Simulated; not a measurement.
# Thickness series of a Ti/MgO/Ti junction, part 6 of 6

Aim: the conductance of Ti/MgO/Ti junctions as the barrier thickens. Both electrodes are Ti hcp(0001); the barrier is MgO rock salt(111) (Mg and O faces). In the first transport cell, after relaxation, the nearest pair of electrode and barrier is Ti–Mg at 3.12 Å, at a slant, at the lower face and Ti–O at 1.83 Å, along the normal, at the upper one. All share a net of side 2.93 Å, which strains the lower electrode by +0.0 % and the barrier by -2.5 %, against typed lattice constants near PBE's. The first steps treat the bulk electrodes alone.

PBE DFT, plane waves, PAW files (the session's first sound run).

So far, transmission at the Fermi level (a spin, zone mean): step 4 (the open system: T(E)) 1.1e-4; step 5 (conductance on a fine mesh, atomic planes in the barrier 4, gap between the …) 0.00183; step 6 (conductance, 28 atoms) 1.5e-4; step 8 (conductance on a fine mesh, atomic planes in the barrier 12, gap between the …) 3.8e-7.

**12. Comparing the runs**

Times are for 4 threads of Arm Neoverse V2, shared host. Results by setting:

| no. | gap between the electrodes (Å) | junction conductance (S/m²) | resistance-area product beyond the leads (Ω um²) | time | memory (GiB) |
| --- | --- | --- | --- | --- | --- |
| 1 | 8.07 | 1.87e12 | 0.5325 | 3.9 min | 2.6 |
| 2 | 10.55 | 1.54e11 | 6.473 | 4.9 min | 2.8 |
| 3 | 13.04 | 1.87e10 | 53.55 | 4.5 min | 3.0 |
| 4 | 18 | 3.86e8 | 2591 | 5.2 min | 3.4 |
| 5 | 20.48 | 62611000 | 15972 | 6.6 min | 3.7 |
| 6 | 22.96 | 10580000 | 94516 | 5.7 min | 4.0 |
| 7 | 25.44 | 1843300 | 542490 | 6 min | 4.2 |

The runs together. The transmission, zone mean by energy, zero at the Fermi level:

```
energy (eV)     8.07   10.55   13.04   20.48    22.96    25.44
     -0.260  0.00163  9.7e-5  7.6e-6  7.7e-9  8.7e-10  1.0e-10
     -0.223  0.00157  1.0e-4  8.5e-6  1.0e-8   1.2e-9  1.5e-10
     -0.185  0.00166  1.1e-4  9.6e-6  1.3e-8   1.7e-9  2.2e-10
     -0.147  0.00173  1.2e-4  1.1e-5  1.9e-8   2.5e-9  3.5e-10
     -0.110  0.00158  1.2e-4  1.2e-5  2.5e-8   3.5e-9  5.1e-10
     -0.072  0.00161  1.3e-4  1.4e-5  3.3e-8   5.1e-9  7.8e-10
     -0.035  0.00173  1.4e-4  1.6e-5  4.6e-8   7.3e-9   1.2e-9
      0.003  0.00183  1.5e-4  1.9e-5  6.0e-8   1.0e-8   1.8e-9
      0.040  0.00184  1.6e-4  2.0e-5  7.6e-8   1.3e-8   2.4e-9
      0.077  0.00185  1.5e-4  2.0e-5  8.4e-8   1.5e-8   2.7e-9
      0.115  0.00194  1.6e-4  2.1e-5  9.8e-8   1.8e-8   3.4e-9
      0.152  0.00224  1.8e-4  2.3e-5  1.1e-7   2.0e-8   3.9e-9
      0.190  0.00270  1.9e-4  2.4e-5  1.2e-7   2.2e-8   4.3e-9
      0.228  0.00321  2.2e-4  2.6e-5  1.2e-7   2.3e-8   4.6e-9
      0.265  0.00370  2.3e-4  2.6e-5  1.2e-7   2.4e-8   4.7e-9
```

**13. Fit against thickness**

This step: Fit of the logarithm of the conductance against the barrier's thickness, from PBE DFT, plane waves, PAW files.

No new run: the logarithm is fitted against the thickness.

This step gave:

```
decay constant of the conductance : 0.79 Å⁻¹
r.m.s. misfit of ln G             : 0.25
```

From the end points alone, β = ln(1.87e+12 / 1.84e+06) / 17.37 Å = 13.83 / 17.37 Å = 0.80 Å⁻¹. One end point carries an error estimate of 55 %; a factor of 1.6 on it would move β by 0.03 Å⁻¹.

**14. The same cell, other settings, 28 atoms**

This step: PBE DFT, plane waves, PAW files; ballistic transmission by layer matching between semi-infinite leads; changed: scf.mixing = {"algorithm": "anderson", "beta": 0.001, "ndim": 1}.

System of this step: Ti/MgO/Ti. The cell holds 28 atoms: 22 Ti, 3 Mg and 3 O. Its edges and angles: a = 2.930 Å, b = 2.930 Å, c = 71.149 Å, α = 90.0°, β = 90.0°, γ = 120.0°. Regions: left electrode, 11 atoms (11 Ti); barrier, 6 atoms (3 Mg and 3 O); right electrode, 11 atoms (11 Ti). Vacuum lies along c.

This run repeats an earlier one, its twin (the spectrum run, 6 atomic planes between the electrodes), with three settings changed (scf.mixing.algorithm, scf.mixing.beta, scf.mixing.ndim; files written aside). The setting was drawn as a possible misstep, on purpose. Where the input is shown as a difference, that is against the step before, not the twin.

File input.yaml:

```yaml
crystal:
  lattice:
    - [2.93, 0.0, 0.0]
    - [-1.465, 2.5374544331, 0.0]
    - [0.0, 0.0, 71.1494119244]
  atoms:
    - { symbol: Ti, position: [0.0, 0.0, 0.0983845096] }
    - { symbol: Ti, position: [0.33333333, 0.66666667, 0.1311809655] }
    - { symbol: Ti, position: [0.0, 0.0, 0.1639774215] }
    - { symbol: Ti, position: [0.33333333, 0.66666667, 0.1967738775] }
    - { symbol: Ti, position: [0.0, 0.0, 0.2295703334] }
    - { symbol: Ti, position: [0.33333333, 0.66666667, 0.2623667894] }
    - { symbol: Ti, position: [0.0, 0.0, 0.2951632453] }
    - { symbol: Ti, position: [0.33333333, 0.66666667, 0.3279597013] }
    - { symbol: Ti, position: [0.0, 0.0, 0.3607561572] }
    - { symbol: Ti, position: [0.33333333, 0.66666667, 0.3935526132] }
    - { symbol: Ti, position: [0.0, 0.0, 0.425136921] }
    - { symbol: Mg, position: [0.33333333, 0.66666667, 0.4619403738] }
    - { symbol: O, position: [0.66666667, 0.33333333, 0.4792590067] }
    - { symbol: Mg, position: [0.0, 0.0, 0.4972685567] }
    - { symbol: O, position: [0.33333333, 0.66666667, 0.5140420729] }
    - { symbol: Mg, position: [0.66666667, 0.33333333, 0.5321358738] }
    - { symbol: O, position: [0.0, 0.0, 0.5477142387] }
    - { symbol: Ti, position: [0.0, 0.0, 0.5734761909] }
    - { symbol: Ti, position: [0.33333333, 0.66666667, 0.6064473868] }
    - { symbol: Ti, position: [0.0, 0.0, 0.6392438428] }
    - { symbol: Ti, position: [0.33333333, 0.66666667, 0.6720402987] }
    - { symbol: Ti, position: [0.0, 0.0, 0.7048367547] }
    - { symbol: Ti, position: [0.33333333, 0.66666667, 0.7376332106] }
    - { symbol: Ti, position: [0.0, 0.0, 0.7704296666] }
    - { symbol: Ti, position: [0.33333333, 0.66666667, 0.8032261225] }
    - { symbol: Ti, position: [0.0, 0.0, 0.8360225785] }
    - { symbol: Ti, position: [0.33333333, 0.66666667, 0.8688190345] }
    - { symbol: Ti, position: [0.0, 0.0, 0.9016154904] }
kpoints:
  mp_grid: { grid: [12, 12, 1] }
scf:
  occupations: { method: fermi_dirac, width: 0.1 }
  max_iter: 150
  mixing: { algorithm: anderson, beta: 0.001, ndim: 1 }
hamiltonian:
  xc: pbe
output:
  transmission:
    kmesh: [18, 18]
    e_range: [-2, 3]
    de: 0.1
    leads: [[4, 6], [22, 24]]
  dos: { projected: true, e_range: [-6, 5], de: 0.05 }
  write_potential: true
  write_density: true
  volumetric_format: npy
```

Command:

```bash
$ dft run input.yaml --threads 4 --pin off --max-ram 12288MiB --backend cpu --events-out ev --progress --plain --runs-dir out
```

Numbers of over 12 decimals in the logs are rounded to 6 here.

What it wrote:

```text
Engine: dft, aarch64-unknown-linux-gnu
Pseudopotentials: kind: paw
Pseudopotential: Ti, paw, valence charge 12, recommended cutoff 420 eV (normal), Ti.paw
Pseudopotential: Mg, paw, valence charge 10, recommended cutoff 420 eV (normal), Mg.paw
Pseudopotential: O, paw, valence charge 6, recommended cutoff 420 eV (normal), O.paw
Functional definition: PBE
  parameter kappa = 0.804
  parameter beta = 0.066725
  exchange = pbe_x(kappa = kappa, mu = beta*pi^2/3)
  correlation = pbe_c(beta = beta)
Crystal: 28 atoms, lattice volume = 528.977 Å³
Basis set: ecut = 420 eV, 10209 PW (Γ)
Bands: 188, of which v1, the nominal top of the filled ones, is band 156 counted from 1 (155 counted from 0)
Symmetry: 6 space group operations
Space group: P3m1 (ITA 156), of the structure as read, at distance tolerance 8.1e-5 Å
k-points: 19 of 144 (time reversal used)
Non-local potential: Ti, projectors of the file, l = 0: 3, l = 1: 2, l = 2: 3, l = 3: 1
Non-local potential: Mg, projectors of the file, l = 0: 3, l = 1: 2, l = 2: 1
Non-local potential: O, projectors of the file, l = 0: 2, l = 1: 2, l = 2: 1
PAW form: soft (Blöchl's): semilocal exchange-correlation on the pseudo side does not see the compensation charge
PAW one-centre angular grid: Ti, 590 points (default); XC on 64 Gauss nodes
PAW one-centre angular grid: Mg, 110 points (default); XC on 64 Gauss nodes
PAW one-centre angular grid: O, 110 points (default); XC on 64 Gauss nodes
Initial density: superposition of atomic densities (neutral atoms: chi_scale 0, normalization atom), corrected by the library's trained network
Initial wavefunctions: pseudopotential atomic-orbital guess
Functional: x = pbe(κ = 0.804, μ = 0.219515), c = pbe(β = 0.066725)
SCF iter   1: F=—  HF=-62472.679223 eV  |F-HF|=—  |Δ(HF+E_count)|=         —  Δρ=1.92e-2  dr2=2.37e2  ethr=1.77e-3  ⟨swp⟩=10.5  Hψ=16098  notcnv=0  defer=1
preconditioner: auto → LDOS  [metal: Δε(μ)=0.005 eV  Ē_g=3.006 eV  σ=0.100 eV  W_gap=0.01  n_scr=98 (ndim 1)  ℏωp=16.6 eV  f_vac=0.149  D(μ)=30.25/eV (n_scr^D=354)  β=0.001 kept]
SCF iter   2: F=—  HF=-62472.679414 eV  |F-HF|=—  |Δ(HF+E_count)|=   1.91e-4  Δρ=1.92e-2  dr2=2.37e2  ethr=1.77e-3  ⟨swp⟩=1.3  Hψ=4130  notcnv=0
SCF iter   3: F=—  HF=-62472.678684 eV  |F-HF|=—  |Δ(HF+E_count)|=   7.30e-4  Δρ=1.92e-2  dr2=2.37e2  ethr=1.77e-3  ⟨swp⟩=1.1  Hψ=3602  notcnv=0
SCF iter   4: F=—  HF=-62472.677665 eV  |F-HF|=—  |Δ(HF+E_count)|=   1.02e-3  Δρ=1.92e-2  dr2=2.36e2  ethr=1.77e-3  ⟨swp⟩=1.0  Hψ=3572  notcnv=0
SCF iter   5: F=—  HF=-62472.676686 eV  |F-HF|=—  |Δ(HF+E_count)|=   9.78e-4  Δρ=1.91e-2  dr2=2.36e2  ethr=1.77e-3  ⟨swp⟩=1.0  Hψ=3572  notcnv=0
SCF iter   6: F=—  HF=-62472.675748 eV  |F-HF|=—  |Δ(HF+E_count)|=   9.39e-4  Δρ=1.91e-2  dr2=2.35e2  ethr=1.77e-3  ⟨swp⟩=1.0  Hψ=3572  notcnv=0
SCF iter   7: F=—  HF=-62472.674836 eV  |F-HF|=—  |Δ(HF+E_count)|=   9.12e-4  Δρ=1.91e-2  dr2=2.35e2  ethr=1.77e-3  ⟨swp⟩=1.0  Hψ=3572  notcnv=0
SCF iter   8: F=—  HF=-62472.673932 eV  |F-HF|=—  |Δ(HF+E_count)|=   9.04e-4  Δρ=1.91e-2  dr2=2.34e2  ethr=1.77e-3  ⟨swp⟩=1.0  Hψ=3572  notcnv=0
SCF iter   9: F=—  HF=-62472.673056 eV  |F-HF|=—  |Δ(HF+E_count)|=   8.76e-4  Δρ=1.90e-2  dr2=2.34e2  ethr=1.77e-3  ⟨swp⟩=1.0  Hψ=3572  notcnv=0
[...]
SCF iter  30: F=—  HF=-62472.655225 eV  |F-HF|=—  |Δ(HF+E_count)|=   8.30e-4  Δρ=1.86e-2  dr2=2.24e2  ethr=1.77e-3  ⟨swp⟩=1.0  Hψ=3572  notcnv=0
SCF iter  31: F=—  HF=-62472.654399 eV  |F-HF|=—  |Δ(HF+E_count)|=   8.27e-4  Δρ=1.86e-2  dr2=2.24e2  ethr=1.77e-3  ⟨swp⟩=1.0  Hψ=3572  notcnv=0
SCF iter  32: F=—  HF=-62472.653655 eV  |F-HF|=—  |Δ(HF+E_count)|=   7.44e-4  Δρ=1.86e-2  dr2=2.23e2  ethr=3.21e-7  ⟨swp⟩=5.9  Hψ=10198  notcnv=0
Mixer restart at iter 32: flushing history
iteration 32: the SCF's residuals had fallen too slowly under its mixing. It goes on by minimising its free energy, and can end on another state than longer mixing would; under `scf.algorithm: density_mixing` no SCF does so, but by `scf.convergence.dm_fallback`
SCF iter  33: F=—  HF=-62479.865302 eV  |F-HF|=—  |Δ(HF+E_count)|=    7.21e0  Δρ=8.65e-2  dr2=1.44e4  ethr=3.21e-7  ⟨swp⟩=16.6  Hψ=49199  notcnv=0
```

It took 8.3 min on 4 threads of Arm Neoverse V2, shared host; peak memory 5.1 GiB.

Residual by cycle:

cycle, log10 residual and a bar from the least value:
```
        1        2.4 
        4        2.4 
        7        2.4 
       10        2.4 
       13        2.4 
       16        2.4 
       18        2.4 
       21        2.4 
       24        2.4 
       27        2.4 
       30        2.4 
       33        4.2 ##############################
```

The run was cut off at its time limit.

After 33 cycles the residual stands at 14400.

The fault put into the input: mixing far too weak (scf.mixing).

**15. A repeat with changed settings, 26 atoms**

This step: PBE DFT, plane waves, PAW files; ballistic transmission by layer matching between semi-infinite leads; changed: output.transmission.e_range = [-5, 2], output.transmission.de = 0.1.

System of this step: Ti/MgO/Ti. The cell holds 26 atoms: 22 Ti, 2 Mg and 2 O. Cell: a = 2.930 Å, b = 2.930 Å, c = 68.669 Å, α = 90.0°, β = 90.0°, γ = 120.0°. Regions: left electrode, 11 atoms (11 Ti); barrier, 4 atoms (2 Mg and 2 O); right electrode, 11 atoms (11 Ti). Vacuum lies along c.

This run repeats an earlier one, its twin (the conductance run, 4 atomic planes between the electrodes), with two settings changed (output.transmission.e_range, output.transmission.de; files written aside). It is meant to test what the energy window and step decide. Where the input is shown as a difference, that is against the step before, not the twin.

File input.yaml:

```yaml
crystal:
  lattice:
    - [2.93, 0.0, 0.0]
    - [-1.465, 2.5374544331, 0.0]
    - [0.0, 0.0, 68.6686228181]
  atoms:
    - { symbol: Ti, position: [0.0, 0.0, 0.1019388436] }
    - { symbol: Ti, position: [0.33333333, 0.66666667, 0.135920136] }
    - { symbol: Ti, position: [0.0, 0.0, 0.1699014285] }
    - { symbol: Ti, position: [0.33333333, 0.66666667, 0.2038827209] }
    - { symbol: Ti, position: [0.0, 0.0, 0.2378640134] }
    - { symbol: Ti, position: [0.33333333, 0.66666667, 0.2718453058] }
    - { symbol: Ti, position: [0.0, 0.0, 0.3058265983] }
    - { symbol: Ti, position: [0.33333333, 0.66666667, 0.3398078908] }
    - { symbol: Ti, position: [0.0, 0.0, 0.3737891832] }
    - { symbol: Ti, position: [0.33333333, 0.66666667, 0.4077704757] }
    - { symbol: Ti, position: [0.0, 0.0, 0.4404958288] }
    - { symbol: Mg, position: [0.33333333, 0.66666667, 0.4786288787] }
    - { symbol: O, position: [0.66666667, 0.33333333, 0.4965731813] }
    - { symbol: Mg, position: [0.0, 0.0, 0.5152333617] }
    - { symbol: O, position: [0.33333333, 0.66666667, 0.5313745257] }
    - { symbol: Ti, position: [0.33333333, 0.66666667, 0.5580671791] }
    - { symbol: Ti, position: [0.66666667, 0.33333333, 0.5922295243] }
    - { symbol: Ti, position: [0.33333333, 0.66666667, 0.6262108168] }
    - { symbol: Ti, position: [0.66666667, 0.33333333, 0.6601921092] }
    - { symbol: Ti, position: [0.33333333, 0.66666667, 0.6941734017] }
    - { symbol: Ti, position: [0.66666667, 0.33333333, 0.7281546942] }
    - { symbol: Ti, position: [0.33333333, 0.66666667, 0.7621359866] }
    - { symbol: Ti, position: [0.66666667, 0.33333333, 0.7961172791] }
    - { symbol: Ti, position: [0.33333333, 0.66666667, 0.8300985715] }
    - { symbol: Ti, position: [0.66666667, 0.33333333, 0.864079864] }
    - { symbol: Ti, position: [0.33333333, 0.66666667, 0.8980611564] }
kpoints:
  mp_grid: { grid: [12, 12, 1] }
scf:
  occupations: { method: fermi_dirac, width: 0.1 }
  max_iter: 150
hamiltonian:
  xc: pbe
output:
  transmission:
    kmesh: [36, 36]
    e_range: [-5, 2]
    de: 0.1
    leads: [[4, 6], [20, 22]]
```

What it wrote:

```text
[...]
Crystal: 26 atoms, lattice volume = 510.533 Å³
Basis set: ecut = 420 eV, 9877 PW (Γ)
Bands: 178, of which v1, the nominal top of the filled ones, is band 148 counted from 1 (147 counted from 0)
Symmetry: 6 space group operations
[...]
k-points: 19 of 144 (time reversal used)
[...]
SCF iter   1: F=—  HF=-59978.477185 eV  |F-HF|=—  |Δ(HF+E_count)|=         —  Δρ=1.67e-2  dr2=1.43e2  ethr=1.77e-3  ⟨swp⟩=10.5  Hψ=16024  notcnv=0
[...]
SCF iter  10: F=-59978.169970 eV  HF=-59978.169970 eV  |F-HF|=1.57e-8  |Δ(HF+E_count)|=   9.31e-8  Δρ=1.23e-6  dr2=2.39e-8  ethr=3.38e-11  ⟨swp⟩=3.2  Hψ=6562  notcnv=0
[...]
SCF 1 converged in 10 iterations: F = -59978.169970 eV  dr2 = 2.39e-8
[...]
transmission: 624 of 6223 steps passed
transmission: 1245 of 6223 steps passed
[...]
transmission: 6223 of 6223 steps passed
SCF converged after 10 iterations
Free energy (F): -59978.169970 eV
[...]
Internal energy: -59977.208728 eV  (E = F + TS)
E sigma→0 (E₀):  -59977.689349 eV
Entropy (-TS):   -0.961243 eV (-36.971 meV/atom)
Fermi energy:    10.114394 eV
[...]
--- Band table (eV; the first three rows and the last of 19) ---
  k-point 0: bands = [... 144 lower, 10.7722, 10.7758, 10.7758, 10.7783, 10.7804, 10.7804, 10.7830, 10.7830, ... 26 higher]
  k-point 1: bands = [... 144 lower, 10.5889, 10.5901, 10.5996, 10.6007, 10.6301, 10.6354, 10.6571, 10.6814, ... 26 higher]
  k-point 2: bands = [... 144 lower, 10.1905, 10.2168, 10.2515, 10.3206, 10.3309, 10.4066, 10.4866, 10.4936, ... 26 higher]
  k-point 18: bands = [... 144 lower, 9.4333, 9.6644, 9.7857, 9.8812, 9.9195, 9.9362, 9.9514, 9.9728, ... 26 higher]
--- Transmission ---
  basis      : 61 plane waves across, 49 finite elements along
  points     : 127, standing for a mesh of 36 x 36
[...]
channels       : 6.666667e-1 a spin
[...]
slowest decay  : 0.0319 /Å at (0.2222, 0.2222)
[...]
channels       : 6.666667e-1 a spin
[...]
slowest decay  : 0.0304 /Å at (0.2222, 0.2222)
  junction   : crystal 0 to crystal 1, 19.14 to 48.14 Å
    transmission   : 1.852552e-3 a spin
[...]
```

The job ended after 5.1 min (4 threads; peak memory 2.6 GiB).

This step gave:

```yaml
free_energy: -59978.1700 eV
fermi_energy: 10.11 eV
transmission_at_the_fermi_level_a_spin_zone_mean: 0.001853
channels_of_the_lower_lead: 0.6667
potential_step_in_the_lower_lead: 13.8 meV
potential_step_in_the_upper_lead: 14.2 meV
```

One spin. Table of transmission, zone mean by energy, zero at the Fermi level:

```csv
energy (eV),"transmission, zone mean"
-5.00,0.0596
-4.80,0.0806
-4.50,0.124
-4.30,0.109
-4.00,0.0576
-3.80,0.0317
-3.60,0.0248
-3.30,0.00888
-3.10,0.00604
-2.80,0.00583
-2.60,0.00625
-2.30,0.00617
-2.10,0.00574
-1.90,0.00503
-1.60,0.00205
-1.40,0.00704
-1.10,0.00303
-0.90,0.00222
-0.70,0.00313
-0.40,0.00178
-0.20,0.00161
0.00,0.00185
0.10,0.00199
0.30,0.00439
0.60,0.0147
0.80,0.0180
1.00,0.0314
1.20,0.0596
1.30,0.0310
1.50,0.00375
1.80,0.00113
2.00,6.3e-4
```

One spin. Open channels, zone mean against energy, zero at the Fermi level:

```
energy (eV)  lower lead  upper lead
    -5.0000       0.163       0.163
    -4.8000       0.195       0.195
    -4.5000       0.242       0.242
    -4.3000       0.269       0.269
    -4.0000       0.325       0.325
    -3.8000       0.348       0.348
    -3.5000       0.408       0.408
    -3.3000       0.459       0.459
    -3.0000       0.529       0.529
    -2.8000       0.584       0.584
    -2.5000       0.810       0.810
    -2.3000       0.794       0.794
    -2.0000       0.759       0.759
    -1.8000       0.706       0.706
    -1.5000       0.569       0.569
    -1.3000       0.683       0.683
    -1.0000        1.09        1.09
    -0.8000        1.47        1.47
    -0.5000        1.06        1.06
    -0.3000       0.421       0.421
     0.0000       0.667       0.667
     0.2000       0.986       0.986
     0.5000        1.30        1.30
     0.7000        1.33        1.33
     1.0000        1.03        1.04
     1.2000        1.25        1.25
     1.5000        1.05        1.05
     1.7000        1.09        1.09
     2.0000        1.10        1.10
```

Transmission over k1 and k2. At 0.0000 eV from the Fermi level.

Ten even steps from '_' (0.00 × 1e-2) to '@' (1.99 × 1e-2), each cell a mean:
```
________________________________________________--..________..::::______
________________________________________________++--..________..--==____
________________________________________________----..__________..::--..
__________________________________________________....______________....
________________________________________________________________________
____________________________..________________________________......____
______________________##************++::______________________::====--..
____________________..@@____::::--::__--**..____________________......__
____________________::@@__--++++++++++==::++**__________________________
______________________@@__--++++------==++--::**::______________________
______________________%%__..++++--....::==++==__====____________________
________________________**==..++++==::::--++++--__@@____________________
__________________________--**::--++++====++++==__@@..__________________
____________________________..++++..::========..__@@::__________________
__::======::______________________**------------==@@____________________
____..::::....______________________::::::--==--::::____________________
________________________________________________________________________
________________________________________________________________________
__::::..____________..::..______________________________________________
____--==::..________..--++______________________________________________
________==::..______..::==______________________________________________
________________________________________________________________________
```
Columns: k1 (b1) from -0.5 to 0.472; rows upwards: k2 (b2) from -0.5 to 0.472.

The transmission at the Fermi level, both spins, is 0.00371 against 0.00367 in the twin: no change within 1 %, at 1.4 times the CPU time.

**16. What came out**

| Quantity | Value |
| --- | --- |
| 1/G at 8.07 Å gap | 0.534 Ω um² |
| 1/G at 25.4 Å gap | 5.4e5 Ω um² |
| decay constant β | 0.79 Å⁻¹ |

In words: A fit of ln G against d gives β = 0.79 Å⁻¹, and step by step the slopes are 1.01, 0.85, 0.78, 0.73, 0.72 and 0.70 Å⁻¹. They differ by more than a fifth, so the fit is an average; how much of this is a real bend and how much error of the runs wasn't traced. At the Fermi level the layers of the barrier in the wide-window run (6 planes) hold from 0.0011 to 0.041 states an eV and atom. For band edges and narrow resonances between the energies solved the program's estimate reaches 1.3e5 %, so such features can't be ruled out. The program's largest other error estimate on these conductances is 61 %, from the leads' potential steps, in the run that gave 1.5e11 S/m². In 4 of these 7 runs a lead's potential steps by more than 25 meV, which the program flags as too much. No spin-orbit coupling, phonons, disorder or image charges enter; the interfaces are ordered, one cell wide and lattice-matched by strain. Semilocal gaps are too small, which can bring a band edge of the barrier nearer to the Fermi level than it is.

[Logs are printed without paths, hosts, clocks, repeated set-up lines and the standing remarks that a program may print on its own settings, such as how far it seeks lower states.]

[Hosts, paths, dates, database ids (printed as entryN), source tags and the programs' standing remarks are cut or masked in the printed files.]
